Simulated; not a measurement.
## GaCuW in the AlB2 type: electron–phonon coupling and resistivity

Aim: how strongly do electrons couple to phonons in GaCuW in the AlB2 type, and what resistivity does that give?

Program: an electronic-structure code. Level of theory: DFT PBE, scalar-relativistic, plane waves, PAW; PAW set soft_1. Results are calculated unless marked as measured.

Most raw output is cut from this account.

The structure was built from a prototype and need not be the compound's stable phase.

### 1. The starting structure

It takes space group P-6m2 (No. 187, hexagonal). The conventional cell has a = 3.729 Å, b = 3.729 Å, c = 3.915 Å, α = 90.00°, β = 90.00°, γ = 120.00°. Nearest to W lie 6 Cu at 2.91 Å and 6 Ga at 2.91 Å. Nearest to Ga lie 3 Cu at 2.15 Å and 6 W at 2.91 Å. Nearest to Cu lie 3 Ga at 2.15 Å and 6 W at 2.91 Å. Farther neighbours are not listed.

### 2. Quick single point

One cheap point first: pressure, gap and cost.

File input.yaml:

```yaml
crystal:
  lattice:
    - [3.72866, 0.0, 0.0]
    - [-1.86433, 3.22911, 0.0]
    - [0.0, 0.0, 3.91509]
  atoms:
    - { symbol: W, position: [0.0, 0.0, 0.0] }
    - { symbol: Ga, position: [0.33333333, 0.66666667, 0.5] }
    - { symbol: Cu, position: [0.66666667, 0.33333333, 0.5] }
kpoints:
  mp_grid: { grid: [6, 6, 6] }
hamiltonian:
  xc: pbe
  pseudopotentials: { kind: paw, paw: { folder: soft_1 } }
scf:
  occupations: { method: gaussian, width: 0.1 }
output:
  forces: true
  stress: true
  eigenvalues: true
```

Started as:

```bash
dft run input.yaml --threads 4 --pin off --max-ram 12288MiB --backend cpu --events-out ev --progress --plain --runs-dir out
```

It took 1.6 s on 4 threads of Arm Neoverse V2, shared host; peak memory 0.37 GiB; 4.5 s of CPU time.

Numbers from this step:

- pressure: -4.058 GPa
- volume per atom: 15.71 Å³/atom
- metallic on mesh: yes
- gap on the k-mesh: 0 eV

The start is at -4.1 GPa on this mesh and has no gap.

### 3. Relaxation

Lattice constant and positions set the bands and the force constants, so the cell is relaxed first.

input.yaml, as its differences from that of step 2:

```diff
@@ -10,3 +10,3 @@
 kpoints:
-  mp_grid: { grid: [6, 6, 6] }
+  mp_grid: { grid: [9, 9, 8] }
 hamiltonian:
@@ -20 +20,6 @@
   eigenvalues: true
+relax:
+  adjacent_minimum: "off"
+  f_tol: 0.005
+  max_steps: 80
+  cell: { stress_tol: 0.05 }
```

Wall time 33 s (4 threads); peak memory 0.45 GiB.

Step by step:

| step | energy less that of the first step (eV) | largest force component (eV/Å) | pressure (GPa) | volume (Å³) |
| --- | --- | --- | --- | --- |
| 1 | 0.0000 | 0.0000 | -4.14 | 47.14 |
| 2 | -0.3964 | 0.0000 | -1.91 | 45.63 |
| 3 | -0.7513 | 0.0000 | -1.61 | 44.77 |
| 4 | -1.0093 | 0.0000 | 0.78 | 43.58 |
| 5 | -1.2180 | 0.0000 | 0.70 | 43.14 |
| 6 | -1.4709 | 0.0000 | 2.56 | 42.34 |
| 7 | -1.6638 | 0.0000 | 4.88 | 41.65 |
| 8 | -1.6281 | 0.0000 | -8.02 | 44.60 |
| 9 | -1.6841 | 0.0000 | 0.35 | 42.57 |
| 10 | -1.6842 | 0.0000 | -0.01 | 42.65 |
| 11* | -1.6976 | 0.0000 | 0.57 | 42.65 |
| 12 | -1.6981 | 0.0000 | 0.06 | 42.77 |
| 13 | -1.6981 | 0.0000 | 0.00 | 42.79 |
| 14* | -1.6982 | 0.0000 | 0.00 | 42.79 |

Relaxation steps marked * repeat the geometry before them on a plane-wave basis chosen anew for their cell, so energy and pressure can jump there. Relaxation step 8 was tried and not accepted.

The run keeps the 12 symmetry operations that it works with, so distortions that break them were not tested.

| cell as run | before | after | change |
| --- | --- | --- | --- |
| a (Å) | 3.729 | 4.233 | +13.5 % |
| b (Å) | 3.729 | 4.233 | +13.5 % |
| c (Å) | 3.915 | 2.757 | -29.6 % |
| volume (Å³/atom) | 15.71 | 14.26 | -9.2 % |

Final coordinates:

```cif
data_structure
_symmetry_space_group_name_H-M 'P 1'
_symmetry_Int_Tables_number 1
_cell_length_a 4.2333
_cell_length_b 4.2333
_cell_length_c 2.7570
_cell_angle_alpha 90.000
_cell_angle_beta 90.000
_cell_angle_gamma 120.000
_cell_volume 42.79
loop_
_atom_site_label
_atom_site_type_symbol
_atom_site_fract_x
_atom_site_fract_y
_atom_site_fract_z
_atom_site_occupancy
W1 W 0.00000 0.00000 0.00000 1
Ga2 Ga 0.33333 0.66667 0.50000 1
Cu3 Cu 0.66667 0.33333 0.50000 1
```

Numbers from this step:

```yaml
pressure: 7.97e-4 GPa
volume_per_atom: 14.26 Å³/atom
```

The largest force is now zero by symmetry and the largest stress component 0.010 GPa.

### 4. Relaxing cell and atoms

The cell moved far, so the relaxation is started again from the new cell to confirm it.

input.yaml, the sections that differ from step 3:

```yaml
crystal:
  lattice:
    - [4.2333028259, 0.0, 0.0]
    - [-2.1166514129, 3.6661477891, 0.0]
    - [0.0, 0.0, 2.7569567429]
  atoms:
    - { symbol: W, position: [0.0, 0.0, 0.0] }
    - { symbol: Ga, position: [0.3333333333, 0.6666666667, 0.5] }
    - { symbol: Cu, position: [0.6666666667, 0.3333333333, 0.5] }
kpoints:
  mp_grid: { grid: [9, 9, 10] }
# hamiltonian, scf, output, relax: as in step 3
```

The job ended after 9 s (4 threads; peak memory 0.46 GiB).

Little changed from the start: no atom moved by 0.005 Å and no cell edge by 0.1 %.

This step gave:

| Quantity | Value |
| --- | --- |
| pressure | 0.03838 GPa |
| volume per atom | 14.25 Å³/atom |

The largest force is now zero by symmetry and the largest stress component 0.043 GPa.

### 5. Tight relaxation

No force is left; the cell is relaxed once more with another smearing and tight thresholds.

input.yaml, the sections that differ from step 4:

```yaml
crystal:
  lattice:
    - [4.2304169517, 0.0, 0.0]
    - [-2.1152084758, 3.6636485487, 0.0]
    - [0.0, 0.0, 2.7588669487]
  atoms:
    - { symbol: W, position: [0.0, 0.0, 0.0] }
    - { symbol: Ga, position: [0.3333333333, 0.6666666667, 0.5] }
    - { symbol: Cu, position: [0.6666666667, 0.3333333333, 0.5] }
kpoints:
  mp_grid: { grid: [9, 9, 9] }
scf:
  occupations: { method: methfessel_paxton, width: 0.2 }
relax:
  adjacent_minimum: "off"
  f_tol: 0.001
  max_steps: 60
  cell: { stress_tol: 0.01 }
# hamiltonian, output: as in step 4
```

The job ended after 7.2 s (4 threads; peak memory 0.45 GiB; 26 s of CPU time).

Little changed from the start: no atom moved by 0.005 Å and no cell edge by 0.1 %.

This step gave:

| Quantity | Value |
| --- | --- |
| pressure | -0.003329 GPa |
| volume per atom | 14.26 Å³/atom |

The largest force is now zero by symmetry and the largest stress component 0.0047 GPa, small enough for phonons.

### 6. Phonons: q 2×2×2, k 4×4×6

Before any scattering is computed, the phonons show whether the structure is a minimum.

File input.yaml:

```yaml
crystal:
  lattice:
    - [4.2302088612, 0.0, 0.0]
    - [-2.1151044306, 3.6634683371, 0.0]
    - [0.0, 0.0, 2.7597669953]
  atoms:
    - { symbol: W, position: [0.0, 0.0, 0.0] }
    - { symbol: Ga, position: [0.3333333333, 0.6666666667, 0.5] }
    - { symbol: Cu, position: [0.6666666667, 0.3333333333, 0.5] }
kpoints:
  mp_grid: { grid: [4, 4, 6] }
hamiltonian:
  xc: pbe
  pseudopotentials: { kind: paw, paw: { folder: soft_1 } }
scf:
  occupations: { method: methfessel_paxton, width: 0.2 }
output:
  eigenvalues: true
phonons:
  method: dfpt
  qmesh: [2, 2, 2]
  temperatures: { t_max: 1000, t_step: 50 }
  qpath:
    path:
      - [[0.0, 0.0, 0.0], [0.5, 0.0, 0.0], [0.33333333, 0.33333333, 0.0], [0.0, 0.0, 0.0], [0.0, 0.0, 0.5], [0.5, 0.0, 0.5], [0.33333333, 0.33333333, 0.5], [0.0, 0.0, 0.5]]
      - [[0.5, 0.0, 0.5], [0.5, 0.0, 0.0]]
      - [[0.33333333, 0.33333333, 0.5], [0.33333333, 0.33333333, 0.0]]
    npoints: 10
```

Run time: 28 s. Hardware: 4 threads; peak memory 0.53 GiB.

Numbers from this step:

```yaml
zero_point_energy: 0.08288 eV/cell
share_of_imaginary_modes_in_the_plain_interpolation_between_solved_wavevectors: 0
highest_frequency_solved_or_plainly_interpolated: 265.2 cm⁻¹
debye_temperature_second_moment: 298 K
```

Solved on the 2×2×2 mesh alone; all other wavevectors are interpolated. Phonon branches along the path, in cm⁻¹:

| point | branch 1 | branch 2 | branch 3 | branch 4 | branch 5 | branch 6 | branch 7 | branch 8 | branch 9 |
| --- | --- | --- | --- | --- | --- | --- | --- | --- | --- |
| Γ | 0 | 0 | 0 | 93 | 129 | 171 | 171 | 249 | 249 |
| halfway | 42 | 52 | 92 | 94 | 123 | 147 | 153 | 245 | 258 |
| M | 75 | 77 | 98 | 105 | 108 | 112 | 175 | 227 | 265 |
| halfway | 77 | 81 | 90 | 102 | 106 | 108 | 187 | 225 | 262 |
| K | 80 | 81 | 90 | 98 | 102 | 104 | 206 | 217 | 260 |
| halfway | 46 | 59 | 94 | 99 | 121 | 139 | 154 | 244 | 259 |
| Γ | 0 | 0 | 0 | 93 | 129 | 171 | 171 | 249 | 249 |
| halfway | 76 | 76 | 81 | 106 | 160 | 163 | 163 | 247 | 247 |
| A | 107 | 110 | 126 | 126 | 140 | 140 | 195 | 244 | 244 |
| halfway | 93 | 110 | 129 | 132 | 132 | 164 | 195 | 237 | 246 |
| L | 96 | 100 | 123 | 138 | 139 | 173 | 195 | 231 | 249 |
| halfway | 97 | 102 | 121 | 125 | 150 | 181 | 195 | 218 | 255 |
| H | 98 | 105 | 118 | 120 | 154 | 195 | 196 | 200 | 259 |
| halfway | 93 | 110 | 124 | 129 | 139 | 168 | 195 | 232 | 250 |
| A | 107 | 110 | 126 | 126 | 140 | 140 | 195 | 244 | 244 |
| jump to L | 96 | 100 | 123 | 138 | 139 | 173 | 195 | 231 | 249 |
| halfway | 90 | 92 | 109 | 118 | 121 | 157 | 178 | 229 | 258 |
| M | 75 | 77 | 98 | 105 | 108 | 112 | 175 | 227 | 265 |
| jump to H | 98 | 105 | 118 | 120 | 154 | 195 | 196 | 200 | 259 |
| halfway | 93 | 93 | 95 | 111 | 130 | 156 | 203 | 210 | 259 |
| K | 80 | 81 | 90 | 98 | 102 | 104 | 206 | 217 | 260 |

Lowest modes at the softest wavevector of the mesh. Modes at q = (0.000, 0.500, 0.000), with each element's share of the kinetic energy:

| mode | frequency (cm⁻¹) | W % | Ga % | Cu % |
| --- | --- | --- | --- | --- |
| 1 | 74.9 | 56 | 29 | 16 |
| 2 | 77.1 | 90 | 1 | 9 |
| 3 | 98.2 | 84 | 8 | 8 |
| 4 | 104.7 | 43 | 45 | 11 |
| 5 | 107.6 | 1 | 26 | 73 |
| 6 | 111.8 | 2 | 51 | 47 |

Displacements in mode 1 (74.9 cm⁻¹), the largest set to 1, in the home cell:
```
W1   0.00  0.00  0.86
Ga2  0.00  0.00 -1.00
Cu3  0.00  0.00  0.77
```

Displacements in mode 4 (104.7 cm⁻¹), the largest set to 1, in the home cell:
```
W1   0.00  0.00 -0.60
Ga2  0.00  0.00 -1.00
Cu3  0.00  0.00  0.52
```

Among the solved wavevectors the lowest mode, translations apart, is 74.9 cm⁻¹, so these are real on this k mesh.

### 7. Resistivity: q 2×2×2, k 4×4×6, scattering 8×8×12

The cheapest meshes give a first estimate and the cost of a run.

input.yaml, as its differences from that of step 6:

```diff
@@ -28 +28,6 @@
     npoints: 10
+  electrical_resistivity:
+    mesh: [8, 8, 12]
+    temperatures: [20.0, 50.0, 77.0, 100.0, 150.0, 200.0, 300.0, 400.0, 600.0, 800.0]
+  superconductivity: { mesh: [8, 8, 12], eliashberg_equations: false }
+  electron_occupations: "off"
```

Run time: 57 s. Hardware: 4 threads; peak memory 0.6 GiB.

Numbers from this step:

| Item | Value |
| --- | --- |
| resistivity at 300 K | 32.13 μΩ cm, mean of the axes |
| coupling constant λ | 0.4428 |
| density of states at the Fermi level | 1.122 states/eV a spin and cell |
| log mean phonon energy ħω_log | 13.1 meV |
| transport coupling constant λ_tr | 0.4694, 0.4694, 0.4871 (xx, yy, zz) |
| Drude plasma energy | 3.646, 3.646, 5.808 eV (xx, yy, zz) |
| resistivity times mean free path | 14.77, 14.77, 6.464 × 10⁻¹⁶ Ω m² (xx, yy, zz) |
| second-moment phonon energy ħω₂ | 15.16 meV |

The Eliashberg function α²F has structure finer than the step of the table below, so its rows give means over 1 meV, whole bins alone (the curve runs from 0.128 to 32.8 meV). Peaks (meV: height): α²F 11.7: 0.638, 12.7: 0.384, 15.0: 0.280, 32.0: 0.108; α²F tr 11.7: 0.654, 32.2: 0.153.

Table of Eliashberg function α²F by phonon energy; means over each step:

| phonon energy (meV) | α²F | α²F tr |
| --- | --- | --- |
| 1 | 2.2e-5 | 4.3e-6 |
| 2 | 3.1e-4 | 1.6e-4 |
| 3 | 0.00198 | 9.4e-4 |
| 4 | 0.00577 | 0.00365 |
| 5 | 0.0121 | 0.0100 |
| 6 | 0.0204 | 0.0204 |
| 7 | 0.0322 | 0.0359 |
| 8 | 0.0511 | 0.0605 |
| 9 | 0.102 | 0.123 |
| 10 | 0.153 | 0.209 |
| 11 | 0.295 | 0.354 |
| 12 | 0.434 | 0.451 |
| 13 | 0.289 | 0.275 |
| 14 | 0.198 | 0.218 |
| 15 | 0.258 | 0.232 |
| 16 | 0.146 | 0.143 |
| 17 | 0.140 | 0.140 |
| 18 | 0.107 | 0.0952 |
| 19 | 0.0811 | 0.0849 |
| 20 | 0.112 | 0.132 |
| 21 | 0.0969 | 0.108 |
| 22 | 0.0788 | 0.0836 |
| 23 | 0.0486 | 0.0522 |
| 24 | 0.0602 | 0.0558 |
| 25 | 0.00149 | 0.00191 |
| 26 | 0.00333 | 0.00211 |
| 27 | 0.0150 | 0.0158 |
| 28 | 0.0546 | 0.0652 |
| 29 | 0.0657 | 0.0750 |
| 30 | 0.0629 | 0.0698 |
| 31 | 0.0888 | 0.0848 |
| 32 | 0.0960 | 0.123 |

By its own test the run is not converged in the mesh. λ = 0.443 and 32.1 μΩ cm at 300 K. The run's own test puts 13 % between its two finest meshes on the component of the resistivity at 300 K that moves most, so it is not converged. By the run's own test λ moves by 20 % between its two finest scattering meshes.

### 8. Electron–phonon run: q 3×3×3, k 6×6×9, scattering 8×8×12

The next rung changes the q mesh, which sets the reach of the force constants and couplings; the k mesh of the density and its response; the phonon self-energy between the q points, now taken in.

input.yaml, as its differences from that of step 7:

```diff
@@ -10,3 +10,3 @@
 kpoints:
-  mp_grid: { grid: [4, 4, 6] }
+  mp_grid: { grid: [6, 6, 9] }
 hamiltonian:
@@ -20,3 +20,3 @@
   method: dfpt
-  qmesh: [2, 2, 2]
+  qmesh: [3, 3, 3]
   temperatures: { t_max: 1000, t_step: 50 }
@@ -31,3 +31,2 @@
     temperatures: [20.0, 50.0, 77.0, 100.0, 150.0, 200.0, 300.0, 400.0, 600.0, 800.0]
-  superconductivity: { mesh: [8, 8, 12], eliashberg_equations: false }
-  electron_occupations: "off"
+  superconductivity: { mesh: [8, 8, 12] }
```

The job ended after 8.1 min (4 threads; peak memory 5.3 GiB; 32 min of CPU time).

This step gave:

- zero point energy: 0.08437 eV/cell
- highest frequency, solved or plainly interpolated: 264.7 cm⁻¹
- Debye temperature (second moment): 302 K
- resistivity at 300 K: 31.42 μΩ cm, mean of the axes
- coupling constant λ: 0.4302
- density of states at the Fermi level: 1.148 states/eV a spin and cell
- log mean phonon energy ħω_log: 13.66 meV
- transport coupling constant λ_tr: 0.4711, 0.4711, 0.4497 (xx, yy, zz)
- Drude plasma energy: 3.66, 3.66, 5.856 eV (xx, yy, zz)
- resistivity times mean free path: 14.65, 14.65, 6.325 × 10⁻¹⁶ Ω m² (xx, yy, zz)
- second-moment phonon energy ħω₂: 15.65 meV

By its own test the run is not converged in the mesh. λ = 0.430 and 31.4 μΩ cm at 300 K, against 0.443 and 32.1 in the run with q 2×2×2, k 4×4×6, scattering 8×8×12 (-2.8 % and -2.2 %). The run's own test puts 12 % between its two finest meshes on the component of the resistivity at 300 K that moves most, more than that change; on the next coarser mesh the mean ρ changes by -3.8 % between the two runs, against -2.2 % on the finest. By the run's own test λ moves by 22 % between its two finest scattering meshes.

### 9. Resistivity: scattering mesh 18×18×20

The next rung changes the scattering mesh, which samples the Fermi surface.

input.yaml, as its differences from that of step 8:

```diff
@@ -29,4 +29,4 @@
   electrical_resistivity:
-    mesh: [8, 8, 12]
+    mesh: [18, 18, 20]
     temperatures: [20.0, 50.0, 77.0, 100.0, 150.0, 200.0, 300.0, 400.0, 600.0, 800.0]
-  superconductivity: { mesh: [8, 8, 12] }
+  superconductivity: { mesh: [18, 18, 20] }
```

Elapsed: 9.6 min, on 4 threads; peak memory 5.3 GiB; 37 min of CPU time.

This step gave:

```yaml
resistivity_at_300_k: 29.64 μΩ cm, mean of the axes
coupling_constant_lambda: 0.4094
density_of_states_at_the_fermi_level: 1.11 states/eV a spin and cell
log_mean_phonon_energy_omega_log: 13.63 meV
transport_coupling_constant_lambda_tr: 0.4411, 0.4411, 0.424 (xx, yy, zz)
drude_plasma_energy: 3.748, 3.748, 5.543 eV (xx, yy, zz)
resistivity_times_mean_free_path: 13.54, 13.54, 7.061 × 10⁻¹⁶ Ω m² (xx, yy, zz)
second_moment_phonon_energy_omega: 15.70 meV
```

The Eliashberg function α²F has structure finer than the step of the table below, so its rows give means over 1 meV, whole bins alone (the curve runs from 0.128 to 32.7 meV). Peaks (meV: height): α²F 11.9: 0.288, 14.2: 0.343, 16.3: 0.260, 16.8: 0.271, 19.6: 0.144, 24.8: 0.0925, 32.4: 0.104; α²F tr 9.1: 0.246, 10.4: 0.277, 11.9: 0.264, 14.2: 0.326, 15.3: 0.266, 16.3: 0.262, 16.8: 0.272.

Eliashberg function α²F against phonon energy; means over each step:

| phonon energy (meV) | α²F | α²F tr |
| --- | --- | --- |
| 1 | 2.2e-5 | 0 |
| 2 | 2.9e-4 | 6.7e-5 |
| 3 | 0.00132 | 5.9e-4 |
| 4 | 0.00385 | 0.00261 |
| 5 | 0.00813 | 0.00754 |
| 6 | 0.0142 | 0.0158 |
| 7 | 0.0225 | 0.0273 |
| 8 | 0.0378 | 0.0487 |
| 9 | 0.116 | 0.177 |
| 10 | 0.183 | 0.227 |
| 11 | 0.230 | 0.212 |
| 12 | 0.245 | 0.226 |
| 13 | 0.214 | 0.218 |
| 14 | 0.277 | 0.275 |
| 15 | 0.236 | 0.237 |
| 16 | 0.217 | 0.217 |
| 17 | 0.207 | 0.208 |
| 18 | 0.0707 | 0.0712 |
| 19 | 0.0632 | 0.0700 |
| 20 | 0.131 | 0.145 |
| 21 | 0.116 | 0.129 |
| 22 | 0.0717 | 0.0734 |
| 23 | 0.0396 | 0.0447 |
| 24 | 0.0448 | 0.0493 |
| 25 | 0.0387 | 0.0367 |
| 26 | 0.00336 | 0.00259 |
| 27 | 0.0132 | 0.0134 |
| 28 | 0.0510 | 0.0583 |
| 29 | 0.0753 | 0.0823 |
| 30 | 0.0650 | 0.0685 |
| 31 | 0.0840 | 0.0804 |
| 32 | 0.0964 | 0.114 |

By its own test the run is not converged in the mesh. λ = 0.409 and 29.6 μΩ cm at 300 K, against 0.430 and 31.4 in the run with q 3×3×3, k 6×6×9, scattering 8×8×12 (-4.8 % and -5.7 %). The run's own test puts 14 % between its two finest meshes on the component of the resistivity at 300 K that moves most, more than that change.

(Continued in part 2 of 2.)

[Logs are printed without paths, hosts, clocks, repeated set-up lines and the standing remarks that a program may print on its own settings, such as how far it seeks lower states.]

[Hosts, paths, dates, database ids (printed as entryN), source tags and the programs' standing remarks are cut or masked in the printed files.]
